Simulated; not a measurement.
## ZrAlZn in the AlB2 type: electron–phonon coupling and resistivity

Question: is the lattice of ZrAlZn in the AlB2 type stable, and if so, what are its coupling constant and resistivity?

Program: an electronic-structure code. Level of theory: DFT PBEsol, scalar-relativistic, plane waves, PAW; PAW set soft_1. Results are calculated unless marked as measured.

The structure was built from a prototype and need not be the compound's stable phase.

### Step 1. Set-up

Symmetry: P-6m2, No. 187, hexagonal system. Conventional cell: a = 3.925 Å, b = 3.925 Å, c = 4.121 Å, α = 90.00°, β = 90.00°, γ = 120.00°. Nearest to Zr lie 6 Al at 3.06 Å and 6 Zn at 3.06 Å. Al has 3 Zn at 2.27 Å and 6 Zr at 3.06 Å nearest. Nearest to Zn lie 3 Al at 2.27 Å and 6 Zr at 3.06 Å. Farther neighbours are not listed.

### Step 2. Relaxation

Lattice constant and positions set the bands and the force constants, so the cell is relaxed first.

Input file input.yaml:

```yaml
crystal:
  lattice:
    - [3.92485, 0.0, 0.0]
    - [-1.96243, 3.39902, 0.0]
    - [0.0, 0.0, 4.1211]
  atoms:
    - { symbol: Zr, position: [0.0, 0.0, 0.0] }
    - { symbol: Al, position: [0.33333333, 0.66666667, 0.5] }
    - { symbol: Zn, position: [0.66666667, 0.33333333, 0.5] }
kpoints:
  mp_grid: { grid: [9, 9, 8] }
hamiltonian:
  xc: pbesol
  pseudopotentials: { kind: paw, paw: { folder: soft_1 }, xc_functional: pbe }
scf:
  occupations: { method: gaussian, width: 0.1 }
output:
  forces: true
  stress: true
  eigenvalues: true
relax:
  adjacent_minimum: "off"
  f_tol: 0.005
  max_steps: 80
  cell: { stress_tol: 0.05 }
```

Launch:

```bash
$ dft run input.yaml --threads 4 --pin off --max-ram 12288MiB --backend cpu --events-out ev --progress --plain --runs-dir out
```

Numbers of over 12 decimals in the logs are rounded to 6 here.

Output:

```text
Engine: dft, x86_64-unknown-linux-gnu
Pseudopotentials: kind: paw
Pseudopotential: Zr, paw, valence charge 12, recommended cutoff 420 eV (normal), soft_1/Zr.paw
Pseudopotential: Al, paw, valence charge 3, recommended cutoff 420 eV (normal), soft_1/Al.paw
Pseudopotential: Zn, paw, valence charge 12, recommended cutoff 420 eV (normal), soft_1/Zn.paw
Functional definition: PBEsol
  exchange = pbesol_x
  correlation = pbesol_c
Crystal: 3 atoms, lattice volume = 54.978 Å³
Basis set: ecut = 420 eV, 1105 PW (Γ), exchange–correlation on 54×54×60 points (8 copies of the dense FFT grid, shifted against one another)
Bands: 18, of which v1, the nominal top of the filled ones, is band 14 counted from 1 (13 counted from 0)
Symmetry: 12 space group operations
Space group: P-6m2 (ITA 187), of the structure as read, at distance tolerance 3.8e-5 Å
k-points: 60 of 648 (time reversal used)
Non-local potential: Zr, projectors of the file, l = 0: 3, l = 1: 2, l = 2: 2, l = 3: 1
Non-local potential: Al, projectors of the file, l = 0: 2, l = 1: 2, l = 2: 1
Non-local potential: Zn, projectors of the file, l = 0: 2, l = 1: 2, l = 2: 3, l = 3: 1
PAW form: soft (Blöchl's): semilocal exchange-correlation on the pseudo side does not see the compensation charge
PAW frozen core: Zr, regenerated for the run's functional, and the local potential with it (the file was generated under x = pbe(κ = 0.804, μ = 0.219515), c = pbe(β = 0.066725))
PAW frozen core: Al, regenerated for the run's functional, and the local potential with it (the file was generated under x = pbe(κ = 0.804, μ = 0.219515), c = pbe(β = 0.066725))
PAW frozen core: Zn, regenerated for the run's functional, and the local potential with it (the file was generated under x = pbe(κ = 0.804, μ = 0.219515), c = pbe(β = 0.066725))
PAW one-centre angular grid: Zr, 590 points (default); XC on 64 Gauss nodes
PAW one-centre angular grid: Al, 110 points (default); XC on 64 Gauss nodes
PAW one-centre angular grid: Zn, 590 points (default); XC on 64 Gauss nodes
Initial density: superposition of atomic densities (chi_scale 0.1, normalization cell, long waves kept (reshape's long-wave potential 0.00 eV rms))
Initial wavefunctions: pseudopotential atomic-orbital guess
Functional: x = pbesol(κ = 0.804, μ = 0.123457), c = pbesol(β = 0.046)
SCF iter   1: F=—  HF=-7935.765206 eV  |F-HF|=—  |Δ(HF+E_count)|=         —  Δρ=1.12e-1  dr2=4.91e0  ethr=3.10e-3  ⟨swp⟩=5.2  Hψ=5720  notcnv=0
preconditioner: auto → Kerker (q_TF=auto, 2.423 Å⁻¹)  [metal: Δε(μ)=0.037 eV  Ē_g=6.563 eV  σ=0.100 eV  W_gap=0.20  n_scr=20 (ndim 8)  ℏωp=21.8 eV  f_vac=0.000  D(μ)=1.70/eV (n_scr^D=8)]
SCF iter   2: F=—  HF=-7934.964074 eV  |F-HF|=—  |Δ(HF+E_count)|=   8.01e-1  Δρ=4.86e-2  dr2=4.64e-1  ethr=3.10e-3  ⟨swp⟩=3.5  Hψ=2906  notcnv=0  defer=13
SCF iter   3: F=—  HF=-7934.648032 eV  |F-HF|=—  |Δ(HF+E_count)|=   3.16e-1  Δρ=1.54e-2  dr2=1.31e-1  ethr=1.72e-3  ⟨swp⟩=2.0  Hψ=2375  notcnv=0  defer=14
SCF iter   4: F=—  HF=-7934.619852 eV  |F-HF|=—  |Δ(HF+E_count)|=   2.82e-2  Δρ=6.74e-3  dr2=1.27e-2  ethr=4.86e-4  ⟨swp⟩=2.0  Hψ=2371  notcnv=0  defer=14
SCF iter   5: F=—  HF=-7934.626256 eV  |F-HF|=—  |Δ(HF+E_count)|=   6.40e-3  Δρ=4.10e-3  dr2=5.64e-3  ethr=4.71e-5  ⟨swp⟩=2.0  Hψ=1690  notcnv=0  defer=14
SCF iter   6: F=—  HF=-7934.624780 eV  |F-HF|=—  |Δ(HF+E_count)|=   1.48e-3  Δρ=2.45e-4  dr2=4.29e-5  ethr=2.09e-5  ⟨swp⟩=2.0  Hψ=1500  notcnv=0  defer=14
SCF iter   7: F=—  HF=-7934.624784 eV  |F-HF|=—  |Δ(HF+E_count)|=   3.58e-6  Δρ=4.01e-4  dr2=5.22e-5  ethr=1.59e-7  ⟨swp⟩=2.0  Hψ=2106  notcnv=0  defer=14
SCF iter   8: F=—  HF=-7934.624774 eV  |F-HF|=—  |Δ(HF+E_count)|=   9.97e-6  Δρ=1.80e-4  dr2=1.07e-5  ethr=1.59e-7  ⟨swp⟩=2.5  Hψ=1382  notcnv=0  defer=14
SCF iter   9: F=—  HF=-7934.624772 eV  |F-HF|=—  |Δ(HF+E_count)|=   2.40e-6  Δρ=5.10e-5  dr2=8.61e-7  ethr=3.97e-8  ⟨swp⟩=2.0  Hψ=1359  notcnv=0  defer=14
SCF iter  10: F=-7934.624772 eV  HF=-7934.624772 eV  |F-HF|=2.70e-9  |Δ(HF+E_count)|=   1.68e-7  Δρ=3.97e-6  dr2=4.05e-9  ethr=3.70e-10  ⟨swp⟩=4.5  Hψ=4665  notcnv=0
SCF 1 converged in 10 iterations: F = -7934.624772 eV  dr2 = 4.05e-9
  greatest PAW one-centre occupation: 0.995 electrons in one spin orbital (limit 2), on the Zr atom at site 0 (counted from 0), in its partial waves of l = 0
relax step   1: F+E_penalty+E_count = -7934.62477151 eV  Δ(F+E_penalty+E_count) = +0.000e0 eV  max|allowed force component| = 6.630e-17 eV/Å  Δτ_max = 0.0000 Å  P = -0.521 GPa  Ω = 54.978 Å³  (10 SCF iters, dr2 threshold 1.00e-7 eV, accepted)
Crystal: 3 atoms, lattice volume = 53.554 Å³
Basis set: ecut = 420 eV, 1057 PW (Γ), exchange–correlation on 54×54×60 points (8 copies of the dense FFT grid, shifted against one another)
Initial density: handed on by an earlier stage of this run
Initial wavefunctions: those handed on with the density
iter 1 solved again at ethr=4.65e-5 eV; its pass at ethr=3.10e-3 eV (dr2=1.26e-2 eV) is discarded
SCF iter   1: F=—  HF=-7934.884738 eV  |F-HF|=—  |Δ(HF+E_count)|=         —  Δρ=4.03e-3  dr2=1.29e-2  ethr=4.65e-5  ⟨swp⟩=2.1  Hψ=7302  notcnv=0
preconditioner: auto → Kerker (q_TF=auto, 2.434 Å⁻¹)  [metal: Δε(μ)=0.011 eV  Ē_g=7.932 eV  σ=0.100 eV  W_gap=0.06  n_scr=20 (ndim 8)  ℏωp=22.1 eV  f_vac=0.000  D(μ)=1.69/eV (n_scr^D=8)]
SCF iter   2: F=—  HF=-7934.882226 eV  |F-HF|=—  |Δ(HF+E_count)|=   2.51e-3  Δρ=2.15e-3  dr2=3.21e-3  ethr=4.65e-5  ⟨swp⟩=2.1  Hψ=1522  notcnv=0
SCF iter   3: F=—  HF=-7934.881514 eV  |F-HF|=—  |Δ(HF+E_count)|=   7.11e-4  Δρ=1.43e-3  dr2=1.21e-3  ethr=1.19e-5  ⟨swp⟩=2.0  Hψ=1523  notcnv=0
SCF iter   4: F=—  HF=-7934.881111 eV  |F-HF|=—  |Δ(HF+E_count)|=   4.03e-4  Δρ=5.63e-4  dr2=1.36e-4  ethr=4.49e-6  ⟨swp⟩=2.0  Hψ=1635  notcnv=0
SCF iter   5: F=—  HF=-7934.881069 eV  |F-HF|=—  |Δ(HF+E_count)|=   4.24e-5  Δρ=1.21e-4  dr2=7.91e-6  ethr=5.04e-7  ⟨swp⟩=3.0  Hψ=1907  notcnv=0
SCF iter   6: F=—  HF=-7934.881067 eV  |F-HF|=—  |Δ(HF+E_count)|=   2.10e-6  Δρ=4.42e-5  dr2=5.57e-7  ethr=2.93e-8  ⟨swp⟩=2.0  Hψ=1594  notcnv=0
SCF iter   7: F=-7934.881067 eV  HF=-7934.881067 eV  |F-HF|=1.86e-8  |Δ(HF+E_count)|=   1.07e-7  Δρ=6.54e-6  dr2=2.91e-8  ethr=1.11e-9  ⟨swp⟩=6.1  Hψ=4941  notcnv=0
SCF 2 converged in 7 iterations: F = -7934.881067 eV  dr2 = 2.91e-8
relax step   2: F+E_penalty+E_count = -7934.88106693 eV  Δ(F+E_penalty+E_count) = -2.563e-1 eV  max|allowed force component| = 3.238e-17 eV/Å  Δτ_max = 0.0000 Å  P = +0.641 GPa  Ω = 53.554 Å³  energy of the carried Pulay correction = +2.523e-4 eV  (7 SCF iters, dr2 threshold 3.00e-7 eV, accepted)
Crystal: 3 atoms, lattice volume = 53.135 Å³
[...]
SCF iter   2: F=—  HF=-7935.116963 eV  |F-HF|=—  |Δ(HF+E_count)|=   4.37e-3  Δρ=2.51e-3  dr2=3.98e-3  ethr=7.28e-5  ⟨swp⟩=2.0  Hψ=1472  notcnv=0
SCF iter   3: F=—  HF=-7935.116265 eV  |F-HF|=—  |Δ(HF+E_count)|=   6.98e-4  Δρ=1.28e-3  dr2=9.04e-4  ethr=1.47e-5  ⟨swp⟩=2.5  Hψ=1704  notcnv=0
SCF iter   4: F=—  HF=-7935.116172 eV  |F-HF|=—  |Δ(HF+E_count)|=   9.28e-5  Δρ=8.50e-4  dr2=2.48e-4  ethr=3.35e-6  ⟨swp⟩=2.0  Hψ=1589  notcnv=0
SCF iter   5: F=—  HF=-7935.116099 eV  |F-HF|=—  |Δ(HF+E_count)|=   7.29e-5  Δρ=1.87e-4  dr2=1.18e-5  ethr=9.20e-7  ⟨swp⟩=2.0  Hψ=1583  notcnv=0
SCF iter   6: F=—  HF=-7935.116100 eV  |F-HF|=—  |Δ(HF+E_count)|=   5.66e-7  Δρ=4.78e-5  dr2=6.11e-7  ethr=4.37e-8  ⟨swp⟩=1.9  Hψ=1326  notcnv=0
SCF iter   7: F=-7935.116100 eV  HF=-7935.116100 eV  |F-HF|=7.68e-10  |Δ(HF+E_count)|=   1.59e-7  Δρ=7.15e-6  dr2=1.25e-8  ethr=1.11e-9  ⟨swp⟩=6.9  Hψ=5735  notcnv=0
SCF 3 converged in 7 iterations: F = -7935.116100 eV  dr2 = 1.25e-8
relax step   3: F+E_penalty+E_count = -7935.11609967 eV  Δ(F+E_penalty+E_count) = -2.350e-1 eV  max|allowed force component| = 2.930e-17 eV/Å  Δτ_max = 0.0000 Å  P = -0.417 GPa  Ω = 53.135 Å³  energy of the carried Pulay correction = +3.303e-4 eV  (7 SCF iters, dr2 threshold 3.00e-7 eV, accepted)
[... from here on, the SCF cycles and remarks between the steps are left out ...]
relax step   4: F+E_penalty+E_count = -7935.31005222 eV  Δ(F+E_penalty+E_count) = -1.940e-1 eV  max|allowed force component| = 3.238e-17 eV/Å  Δτ_max = 0.0000 Å  P = +0.884 GPa  Ω = 51.740 Å³  energy of the carried Pulay correction = +5.859e-4 eV  (7 SCF iters, dr2 threshold 3.00e-7 eV, accepted)
relax step   5: F+E_penalty+E_count = -7935.49234977 eV  Δ(F+E_penalty+E_count) = -1.823e-1 eV  max|allowed force component| = 5.551e-17 eV/Å  Δτ_max = 0.0000 Å  P = +0.190 GPa  Ω = 51.345 Å³  energy of the carried Pulay correction = +6.621e-4 eV  (7 SCF iters, dr2 threshold 3.00e-7 eV, accepted)
relax step   6: F+E_penalty+E_count = -7935.51569336 eV  Δ(F+E_penalty+E_count) = -2.334e-2 eV  max|allowed force component| = 5.551e-17 eV/Å  Δτ_max = 0.0000 Å  P = -0.204 GPa  Ω = 51.357 Å³  energy of the carried Pulay correction = +6.613e-4 eV  (6 SCF iters, dr2 threshold 3.00e-7 eV, accepted)
relax step   7: F+E_penalty+E_count = -7935.51700032 eV  Δ(F+E_penalty+E_count) = -1.307e-3 eV  max|allowed force component| = 8.172e-17 eV/Å  Δτ_max = 0.0000 Å  P = -0.040 GPa  Ω = 51.254 Å³  energy of the carried Pulay correction = +6.806e-4 eV  (5 SCF iters, dr2 threshold 3.00e-7 eV, accepted)
relax step   8: F+E_penalty+E_count = -7935.51702251 eV  Δ(F+E_penalty+E_count) = -2.219e-5 eV  max|allowed force component| = 7.093e-17 eV/Å  Δτ_max = 0.0000 Å  P = -0.000 GPa  Ω = 51.233 Å³  energy of the carried Pulay correction = +6.845e-4 eV  (4 SCF iters, dr2 threshold 4.39e-8 eV, accepted)
relax step   9: F+E_penalty+E_count = -7935.51881707 eV  Δ(F+E_penalty+E_count) = -1.795e-3 eV  max|allowed force component| = 4.009e-17 eV/Å  Δτ_max = 0.0000 Å  P = +0.075 GPa  Ω = 51.233 Å³  stress off target by 1.19e-1 GPa  SCF on the basis re-selected at this cell (its energy is not comparable with the rows above)  (7 SCF iters)
relax step  10: F+E_penalty+E_count = -7935.51883130 eV  Δ(F+E_penalty+E_count) = -1.422e-5 eV  max|allowed force component| = 5.243e-17 eV/Å  Δτ_max = 0.0000 Å  P = +0.006 GPa  Ω = 51.260 Å³  energy of the carried Pulay correction = -5.792e-6 eV  (4 SCF iters, dr2 threshold 3.54e-8 eV, accepted)
iter 1 solved again at ethr=1.16e-7 eV; its pass at ethr=3.10e-3 eV (dr2=3.14e-5 eV) is discarded
SCF iter   1: F=—  HF=-7935.518844 eV  |F-HF|=—  |Δ(HF+E_count)|=         —  Δρ=6.60e-6  dr2=2.02e-8  ethr=1.16e-7  ⟨swp⟩=3.0  Hψ=8898  notcnv=0
preconditioner: auto → none  [insulator: Δε(μ)=0.112 eV  Ē_g=8.071 eV  σ=0.100 eV  W_gap=0.56  n_scr=8 (ndim 8)  ℏωp=22.6 eV  f_vac=0.000  D(μ)=1.13/eV (n_scr^D=8)  ε∞_Penn≈8.8]
SCF iter   2: F=—  HF=-7935.518841 eV  |F-HF|=—  |Δ(HF+E_count)|=   3.28e-6  Δρ=4.47e-6  dr2=1.00e-8  ethr=7.48e-11  ⟨swp⟩=2.1  Hψ=1788  notcnv=0
SCF iter   3: F=—  HF=-7935.518841 eV  |F-HF|=—  |Δ(HF+E_count)|=   1.95e-9  Δρ=2.58e-6  dr2=1.83e-9  ethr=3.71e-11  ⟨swp⟩=2.0  Hψ=1649  notcnv=0
SCF iter   4: F=—  HF=-7935.518841 eV  |F-HF|=—  |Δ(HF+E_count)|=  5.28e-11  Δρ=1.03e-6  dr2=5.72e-10  ethr=6.76e-12  ⟨swp⟩=2.0  Hψ=1387  notcnv=0
SCF iter   5: F=—  HF=-7935.518841 eV  |F-HF|=—  |Δ(HF+E_count)|=  2.00e-11  Δρ=5.42e-7  dr2=8.25e-11  ethr=2.12e-12  ⟨swp⟩=2.8  Hψ=1639  notcnv=0
SCF iter   6: F=-7935.518841 eV  HF=-7935.518841 eV  |F-HF|=0.00e0  |Δ(HF+E_count)|=  9.09e-13  Δρ=8.12e-8  dr2=3.36e-12  ethr=1.00e-12  ⟨swp⟩=5.5  Hψ=4481  notcnv=0
SCF 11 converged in 6 iterations: F = -7935.518841 eV  dr2 = 3.36e-12
relax step  11: F+E_penalty+E_count = -7935.51884052 eV  Δ(F+E_penalty+E_count) = -9.228e-6 eV  max|allowed force component| = 5.860e-17 eV/Å  Δτ_max = 0.0000 Å  P = +0.006 GPa  Ω = 51.260 Å³  stress off target by 8.44e-3 GPa  SCF on the basis re-selected at this cell (its energy is not comparable with the rows above)  (6 SCF iters)
basis re-selected at this cell: Δ(F+E_penalty+E_count) = -9.228e-6 eV, ΔP = +0.000 GPa vs the last step (what re-selecting the basis moved, of the pressure what is left beyond the Pulay correction that the steps carried, after the strain that the cell walked since its last selection, with what the two solves' SCF thresholds leave and, on support functions, any second-order correction that the steps lacked; it is no m [...]
SCF converged after 6 iterations
Free energy (F): -7935.518841 eV
Harris-Foulkes:  -7935.518841 eV  (|F-HF|=0.00e0)
Internal energy: -7935.513213 eV  (E = F + TS)
E sigma→0 (E₀):  -7935.516027 eV
Entropy (-TS):   -0.005627 eV (-1.876 meV/atom)
Fermi energy:    11.755654 eV
--- Per-component energies (eV) ---
  E_band       = -39.608048
  E_kinetic    = 489.510022
  E_local      = -2640.355416  (includes V_loc(G=0)·N_el)
  E_nonlocal   = 901.521931
  E_hartree    = 994.536443
  E_xc         = -271.094431
  E_vxc        = -266.035505  (∫ρ·V_xc dr)
  E_paw        = -5223.360994  (= ΣΔE_a)
  E_vpaw       = -513.321682  (= ΣTr[D̂ρ^β])
  E_aug_tail   = -0.000289  (compensation charges beyond the density's cutoff)
  E_ewald      = -2187.252695
  E_core_change = 0.982216  (= ΣΔE_core)
  E_smearing   = -0.005627  (= −TS)
  E_closure    = 0.000000  (closes the sum)
  Σ components = -7935.518841   (vs F -7935.518841, Δ=0.00e0)
--- Forces (eV/Å), atoms counted from 1 ---
  atom   1  Zr    -0.00000000     0.00000000     0.00000000
  atom   2  Al    -0.00000000     0.00000000     0.00000000
  atom   3  Zn     0.00000000    -0.00000000     0.00000000
  max |Σ_I F_I| component: 4.63e-17 eV/Å
--- Stress (GPa, compression-positive) ---
        0.008444      -0.000000       0.000000
       -0.000000       0.008444       0.000000
        0.000000       0.000000       0.000808
  P = ⅓ Tr σ = 0.0059 GPa (0.059 kbar)
--- Band table (eV; the first three rows and the last of 60) ---
  k-point 0: bands = [... 10 lower, 9.8423, 9.8423, 10.7498, 13.5364, 14.6151, 14.6151, 15.1810, 15.1810]
  k-point 1: bands = [... 10 lower, 10.0578, 10.0578, 10.8564, 13.3082, 13.3082, 13.7269, 15.1835, 16.6852]
  k-point 2: bands = [... 10 lower, 10.2925, 10.6753, 10.6753, 12.1129, 12.1129, 14.3191, 14.6854, 16.5096]
  k-point 59: bands = [... 10 lower, 7.2654, 9.8327, 10.4306, 10.7173, 13.4603, 14.9743, 15.3068, 15.5733]
--- Relaxed structure (9 steps of the walk, 9 accepted, 2 SCFs on fresh bases) ---
  F+E_penalty+E_count = -7935.51884052 eV   max|allowed force component| = 5.860e-17 eV/Å   (the final SCF, on the basis selected at the relaxed cell)
  cell:  # Å, volume = 51.2602 Å³
    - [4.285202, 3.151792380420242e-6, 0.0]
    - [-2.142604, 3.711092, 0.0]
    - [0.0, 0.0, 3.223350]
  atoms:
    - { symbol: Zr, position: [0, 0, 0.0] }
    - { symbol: Al, position: [0.333333, 0.666667, 0.5] }
    - { symbol: Zn, position: [0.666667, 0.333333, 0.5] }
```

Wall time 29 s (4 threads of Intel Xeon Platinum 8488C (Sapphire Rapids), shared host); peak memory 0.5 GiB.

Step by step:

```csv
step,energy less that of the first step (eV),largest force component (eV/Å),pressure (GPa),volume (Å³)
1,0.0000,0.0000,-0.52,54.98
2,-0.2563,0.0000,0.64,53.55
3,-0.4913,0.0000,-0.42,53.13
4,-0.6853,0.0000,0.88,51.74
5,-0.8676,0.0000,0.19,51.35
6,-0.8909,0.0000,-0.20,51.36
7,-0.8922,0.0000,-0.04,51.25
8,-0.8923,0.0000,0.00,51.23
9*,-0.8940,0.0000,0.07,51.23
10,-0.8941,0.0000,0.01,51.26
11*,-0.8941,0.0000,0.01,51.26
```

Relaxation steps marked * repeat the geometry before them on a plane-wave basis chosen anew for their cell, so energy and pressure can jump there.

Forces are held to the 12 operations that the run works with; a distortion that breaks them can't arise in this run.

```csv
cell as run,before,after,change
a (Å),3.925,4.285,+9.2 %
b (Å),3.925,4.285,+9.2 %
c (Å),4.121,3.223,-21.8 %
volume (Å³/atom),18.33,17.09,-6.8 %
```

Final coordinates:

```
Zr Al Zn
1.0
     4.28520    0.00000    0.00000
    -2.14260    3.71109    0.00000
     0.00000    0.00000    3.22335
Zr Al Zn
1 1 1
Direct
  0.00000 0.00000 0.00000
  0.33333 0.66667 0.50000
  0.66667 0.33333 0.50000
```

Numbers from this step:

| Item | Value |
| --- | --- |
| pressure | 0.005899 GPa |
| volume per atom | 17.09 Å³/atom |
| metallic on mesh | yes |
| gap on the k-mesh | 0 eV |

The largest force is now zero by symmetry and the largest stress component 0.0084 GPa.

### Step 3. Relaxing tightly for phonons

No force is left; the cell is relaxed once more with another smearing and tight thresholds.

input.yaml, the sections that differ from step 2:

```yaml
crystal:
  lattice:
    - [4.2852020127, 3.1518e-06, 0.0]
    - [-2.1426037359, 3.7110922274, 0.0]
    - [0.0, 0.0, 3.2233497749]
  atoms:
    - { symbol: Zr, position: [0.0, 0.0, 0.0] }
    - { symbol: Al, position: [0.3333333333, 0.6666666667, 0.5] }
    - { symbol: Zn, position: [0.6666666667, 0.3333333333, 0.5] }
scf:
  occupations: { method: methfessel_paxton, width: 0.2 }
relax:
  adjacent_minimum: "off"
  f_tol: 0.001
  max_steps: 60
  cell: { stress_tol: 0.01 }
# kpoints, hamiltonian, output: as in step 2
```

Output:

```text
[the first part of the log is left out]
  E_paw        = -5223.355354  (= ΣΔE_a)
  E_vpaw       = -513.313053  (= ΣTr[D̂ρ^β])
  E_aug_tail   = -0.000289  (compensation charges beyond the density's cutoff)
  E_ewald      = -2187.332106
  E_core_change = 0.982216  (= ΣΔE_core)
  E_smearing   = 0.000485  (= −TS)
  E_closure    = 0.000000  (closes the sum)
  Σ components = -7935.515718   (vs F -7935.515718, Δ=0.00e0)
[...]
--- Stress (GPa, compression-positive) ---
       -0.000677       0.000000       0.000000
       -0.000000      -0.000677       0.000000
        0.000000       0.000000       0.000211
  P = ⅓ Tr σ = -0.0004 GPa (-0.004 kbar)
--- Band table (eV; the first three rows and the last of 60) ---
[...]
--- Relaxed structure (3 steps of the walk, 2 accepted, 1 SCFs on fresh bases) ---
[...]
cell:  # Å, volume = 51.2545 Å³
    - [4.285123, 3.1517479714404282e-6, 0.0]
    - [-2.142564, 3.711023, 0.0]
    - [0.0, 0.0, 3.223109]
  atoms:
    - { symbol: Zr, position: [0, 0, 0.0] }
    - { symbol: Al, position: [0.333333, 0.666667, 0.500000] }
    - { symbol: Zn, position: [0.666667, 0.333333, 0.500000] }
```

Wall time 9 s (4 threads); peak memory 0.49 GiB.

Little changed from the start: no atom moved by 0.005 Å and no cell edge by 0.1 %.

Numbers from this step:

- pressure: -3.81e-4 GPa
- volume per atom: 17.08 Å³/atom

The largest force is now zero by symmetry and the largest stress component 6.8e-4 GPa, small enough for phonons.

[end of part 1 of 4]

[Logs are printed without paths, hosts, clocks, repeated set-up lines and the standing remarks that a program may print on its own settings, such as how far it seeks lower states.]

[Hosts, paths, dates, database ids (printed as entryN), source tags and the programs' standing remarks are cut or masked in the printed files.]
